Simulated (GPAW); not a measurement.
# Work function of 1T-MnI2 monolayer at several levels, part 2 of 2

How far do functional and basis move the work function of 1T-MnI2 monolayer? Where a layer proves gapped, the work function hangs on where the smearing puts the Fermi level, and the band edges take its place.

GPAW 26.7.0; GPAW, PAW setups; layer in a repeated cell with vacuum, relaxation of atoms and in-plane cell (the session's first sound run).

So far, upper work function (eV): step 3 (the slab's potential, PBE, GPAW) 4.88; step 5 (self-consistent run: xc = "LDA") 5.21; step 6 (self-consistent run: xc = "vdW-DF2", GPAW, PAW setups, GPAW) 5.30; step 7 (self-consistent run: xc = "RPBE") 4.77; step 8 (OptPBE vdW: xc = "optPBE-vdW", GPAW, PAW setups, GPAW) 5.14.

### Step 9. Real-space grid: mode = "fd"

Level of this step: GPAW, PAW setups; slab in vacuum (GPAW).

A real-space grid is a second complete basis, so it checks the plane-wave result.

run.py

```python
import json
import numpy as np
from ase import Atoms
from gpaw import GPAW

slab = Atoms(
    ['I', 'Mn', 'I'],
    positions=[
        [2.08311, 1.20268, 9.00000],
        [-0.00000, 0.00000, 10.65107],
        [0.00000, 2.40536, 12.30215]],
    cell=[[4.1662, 0.0, 0.0], [-2.08311, 3.60804, 0.0], [0.0, 0.0, 21.3021]],
    pbc=[True, True, False],
    magmoms=[0.0, 4.0, 0.0])

slab.calc = GPAW(mode='fd', h=0.18, xc='PBE', kpts={'size': (9, 9, 1), 'gamma': True},
                 occupations={'name': 'fermi-dirac', 'width': 0.05}, nbands='160%',
                 convergence={'density': 1e-05}, maxiter=200,
                 poissonsolver={'dipolelayer': 'xy'},
                 symmetry={'tolerance': 1e-3}, txt='slab.txt')
result = {}
energy = slab.get_potential_energy()
fermi = slab.calc.get_fermi_level()
v = slab.calc.get_electrostatic_potential().mean((0, 1)) - fermi
n = slab.calc.get_pseudo_density().mean((0, 1))
L = slab.cell[2, 2]
z = np.arange(len(v)) * L / len(v)
low, high = slab.positions[:, 2].min(), slab.positions[:, 2].max()
below, above = np.interp([low - 6.8, high + 6.8], z, v)
slopes = [np.interp(x, z, np.gradient(v, z)) for x in (low - 6.8, high + 6.8)]
eps = np.array([[slab.calc.get_eigenvalues(k, s) for k in range(len(slab.calc.get_ibz_k_points()))]
                for s in range(slab.calc.get_number_of_spins())]) - fermi
top, bottom = eps[eps < 0].max(), eps[eps > 0].min()
dipole = slab.get_dipole_moment()[2]
print(f'energy {energy:.4f} eV, Fermi level {fermi:.4f} eV, dipole {dipole:.5f} e A')
print(f'potential 6.8 A off the faces, from the Fermi level: lower {below:.4f} eV, upper {above:.4f} eV')
print(f'slope of the potential there: lower {slopes[0]:.5f}, upper {slopes[1]:.5f} eV/A')
print(f'nearest levels on the mesh: {top:.4f} and {bottom:.4f} eV')
print('magnetic moment', round(slab.get_magnetic_moment(), 3))
result.update(energy=energy, fermi=fermi, dipole=dipole, below=below, above=above, slopes=slopes, edges=[top, bottom],
              z=z.tolist(), v=v.tolist(), n=n.tolist(), positions=slab.positions.tolist(),
              forces=slab.get_forces(apply_constraint=False).tolist(), moments=slab.get_magnetic_moments().tolist())
json.dump(result, open('result.json', 'w'))
```

On the command line:

```bash
$ OMP_NUM_THREADS=1 OPENBLAS_NUM_THREADS=1 python run.py
```

The program printed:

```text
energy -13.9611 eV, Fermi level -4.8869 eV, dipole 0.00052 e A
potential 6.8 A off the faces, from the Fermi level: lower 4.8904 eV, upper 4.8834 eV
slope of the potential there: lower -0.00000, upper 0.00000 eV/A
nearest levels on the mesh: -0.5889 and 0.6169 eV
magnetic moment 5.0
```

Elapsed: 3.6 min, on 1 thread of INTEL XEON PLATINUM 8581C at 2.10GHz (Emerald Rapids), shared host; peak memory 0.87 GiB.

Numbers from this step:

| Item | Value |
| --- | --- |
| dipole along the normal | 5.18e-4 e·Å |
| levels nearest the Fermi level on the mesh | -0.5889, 0.6169 eV from the Fermi level |
| upper work function | 4.883 eV |
| lower work function | 4.890 eV |
| site moments | 0.08032, 4.278, 0.08032 μB |
| upper ionisation energy | 5.472 eV |
| sum of the site moments | 4.439 μB |

Electrostatic potential energy of an electron (without an applied field's), less the Fermi level, planar mean against z:

z (Å), electrostatic potential energy of an electron (without an applied field's), less the Fermi level, planar mean (eV) and a bar from the least value:
```
      0.0        4.9 ##############################
      0.5        4.9 ##############################
      1.0        4.9 ##############################
      1.5        4.9 ##############################
      2.0        4.9 ##############################
      2.5        4.9 ##############################
      3.0        4.9 ##############################
      3.5        4.9 ##############################
      4.0        4.9 ##############################
      4.5        4.9 ##############################
      5.0        4.9 ##############################
      5.5        4.9 ##############################
      6.0        4.9 ##############################
      6.5        4.9 ##############################
      7.0        4.7 ##############################
      7.5        4.3 #############################
      8.0        2.1 ##########################
      8.5       -5.4 ##############
      9.0      -14.5 
      9.5       -6.8 ############
     10.0       -2.6 ##################
     10.5       -6.2 #############
     11.0       -4.6 ###############
     11.5       -2.9 ##################
     12.0      -10.9 ######
     12.5      -12.5 ###
     13.0       -1.4 ####################
     13.5        3.3 ############################
     14.0        4.5 #############################
     14.5        4.8 ##############################
     15.0        4.9 ##############################
     15.5        4.9 ##############################
     16.0        4.9 ##############################
     16.5        4.9 ##############################
     17.0        4.9 ##############################
     17.5        4.9 ##############################
     18.0        4.9 ##############################
     18.5        4.9 ##############################
     19.0        4.9 ##############################
     19.5        4.9 ##############################
     20.0        4.9 ##############################
     20.5        4.9 ##############################
     21.0        4.9 ##############################
```

The highest filled level lies 0.589 eV under the Fermi level, so the ionisation energy from the upper face is 4.883 + 0.589 = 5.472 eV, against 5.471 eV in the base run.

### Step 10. Atomic orbitals: mode = "lcao"

Atom-centred orbitals end a few angstrom from the surface, which tests how much the density's tail matters.

Changes to run.py since step 9:

```diff
@@ -15,4 +15,4 @@
 
-slab.calc = GPAW(mode='fd', h=0.18, xc='PBE', kpts={'size': (9, 9, 1), 'gamma': True},
-                 occupations={'name': 'fermi-dirac', 'width': 0.05}, nbands='160%',
+slab.calc = GPAW(mode='lcao', basis='dzp', h=0.18, xc='PBE', kpts={'size': (9, 9, 1), 'gamma': True},
+                 occupations={'name': 'fermi-dirac', 'width': 0.05}, nbands='120%',
                  convergence={'density': 1e-05}, maxiter=200,
```

The program printed:

```text
energy -12.9709 eV, Fermi level -4.5350 eV, dipole 0.00052 e A
potential 6.8 A off the faces, from the Fermi level: lower 4.5385 eV, upper 4.5315 eV
slope of the potential there: lower -0.00000, upper -0.00000 eV/A
nearest levels on the mesh: -0.7912 and 0.8620 eV
magnetic moment 5.0
```

Wall time 78 s (1 thread); peak memory 0.34 GiB.

Numbers from this step:

| Quantity | Value |
| --- | --- |
| dipole along the normal | 5.19e-4 e·Å |
| levels nearest the Fermi level on the mesh | -0.7912, 0.8620 eV from the Fermi level |
| upper work function | 4.532 eV |
| lower work function | 4.538 eV |
| site moments | 0.07214, 4.345, 0.07214 μB |
| upper ionisation energy | 5.323 eV |
| sum of the site moments | 4.489 μB |

The highest filled level lies 0.791 eV under the Fermi level, so the ionisation energy from the upper face is 4.532 + 0.791 = 5.323 eV, against 5.471 eV in the base run.

### Step 11. The ladder

Times are for 1 thread of INTEL XEON PLATINUM 8581C at 2.10GHz (Emerald Rapids), shared host. The series side by side:

| no. | run | upper ionisation energy (eV) | time | memory (GiB) |
| --- | --- | --- | --- | --- |
| 1 | pw | 5.471 | 57 s | 0.31 |
| 2 | revPBE | 5.414 | 56 s | 0.3 |
| 3 | LDA | 5.650 | 54 s | 0.29 |
| 4 | vdW DF2 | 5.752 | 75 s | 0.52 |
| 5 | RPBE | 5.423 | 59 s | 0.3 |
| 6 | optPBE vdW | 5.695 | 80 s | 0.52 |
| 7 | fd | 5.472 | 3.6 min | 0.87 |
| 8 | lcao | 5.323 | 78 s | 0.34 |

### Step 12. Side by side

Results and costs are gathered.

This step: comparison of work functions, dipole and cost (GPAW 26.7.0).

Ladder, by row:

| step | code | work function, upper (eV) | work function, lower (eV) | dipole (e Å) | wall time (s) | peak memory (GiB) | threads |
| --- | --- | --- | --- | --- | --- | --- | --- |
| pw | GPAW | 4.882 | 4.889 | 7.05e-4 | 56.75 | 0.31 | 1 |
| revPBE | GPAW | 4.77 | 4.777 | 7.03e-4 | 56.04 | 0.3 | 1 |
| LDA | GPAW | 5.215 | 5.222 | 7.11e-4 | 54.13 | 0.29 | 1 |
| vdW-DF2 | GPAW | 5.298 | 5.305 | 7.03e-4 | 74.74 | 0.52 | 1 |
| RPBE | GPAW | 4.766 | 4.773 | 7.03e-4 | 59.09 | 0.3 | 1 |
| optPBE-vdW | GPAW | 5.139 | 5.146 | 7.02e-4 | 80.12 | 0.52 | 1 |
| fd | GPAW | 4.883 | 4.89 | 5.18e-4 | 218.7 | 0.87 | 1 |
| lcao | GPAW | 4.532 | 4.538 | 5.19e-4 | 78.21 | 0.34 | 1 |

### Step 13. A changed run

One more run, with changed settings.

This step: GPAW, PAW setups; slab in vacuum (GPAW 26.7.0).

Changes to run.py since step 10:

```diff
@@ -3,3 +3,3 @@
 from ase import Atoms
-from gpaw import GPAW
+from gpaw import GPAW, PW
 
@@ -12,8 +12,8 @@
     cell=[[4.1662, 0.0, 0.0], [-2.08311, 3.60804, 0.0], [0.0, 0.0, 21.3021]],
-    pbc=[True, True, False],
+    pbc=[True, True, True],
     magmoms=[0.0, 4.0, 0.0])
 
-slab.calc = GPAW(mode='lcao', basis='dzp', h=0.18, xc='PBE', kpts={'size': (9, 9, 1), 'gamma': True},
-                 occupations={'name': 'fermi-dirac', 'width': 0.05}, nbands='120%',
-                 convergence={'density': 1e-05}, maxiter=200,
+slab.calc = GPAW(mode=PW(400), xc='PBE', kpts={'size': (9, 9, 1), 'gamma': True},
+                 occupations={'name': 'fermi-dirac', 'width': 0.05}, nbands='160%',
+                 convergence={'density': 1e-05}, maxiter=75,
                  poissonsolver={'dipolelayer': 'xy'},
```

The program printed:

```text
AssertionError
```

Wall time 1.2 s (1 thread); peak memory 0.16 GiB.

The program refused the input before any cycle.

The fault put into the input: a dipole layer in a cell that repeats along the normal (pbc_z = true).

### Step 14. Results

* work function, upper and lower face (Fermi level placed in the gap by the smearing): 4.882 and 4.889 eV
* ionisation energy from the upper face (highest filled level on the mesh): 5.47 eV
* electron affinity from the upper face (lowest empty Kohn-Sham level on the mesh): 4.27 eV
* dipole along the normal: 7.0e-4 e Å

**Reading.** With plane waves and PBE the ionisation energy from the upper face is 5.47 eV and the Kohn-Sham electron affinity 4.27 eV. The levels nearest the Fermi level on the mesh lie 1.21 eV apart, so the slab is gapped there: the smearing puts the Fermi level inside the gap, and from either face the ionisation energy is the work function plus 0.59 eV. Both are Kohn-Sham levels on the mesh, and semilocal gaps are too small, so the affinity tends to come out too large and the ionisation energy too small. Work functions of a gapped slab move with the place of the Fermi level in the gap; over the runs without a planted fault the highest filled level on the mesh lies 5.32 (lcao) to 5.75 eV (vdW-DF2) under the upper vacuum level. The starting lattice was a guess from atomic radii; the relaxation moved it by 10 %. With elements this heavy, spin-orbit coupling can move band edges by tenths of an eV. The small printed dipole stands for a step of -8.5 meV from the lower to the upper face, and the probes find -7.0 meV; values this small are near the numerical noise of both. One magnetic start was tried; another order may lie lower. The layer's cell and atoms come from the relaxation; spin-orbit coupling and temperature are left out.

[Logs are printed without paths, hosts, clocks, repeated set-up lines and the standing remarks that a program may print on its own settings, such as how far it seeks lower states.]

[Hosts, paths, dates, database ids (printed as entryN), source tags and the programs' standing remarks are cut or masked in the printed files.]
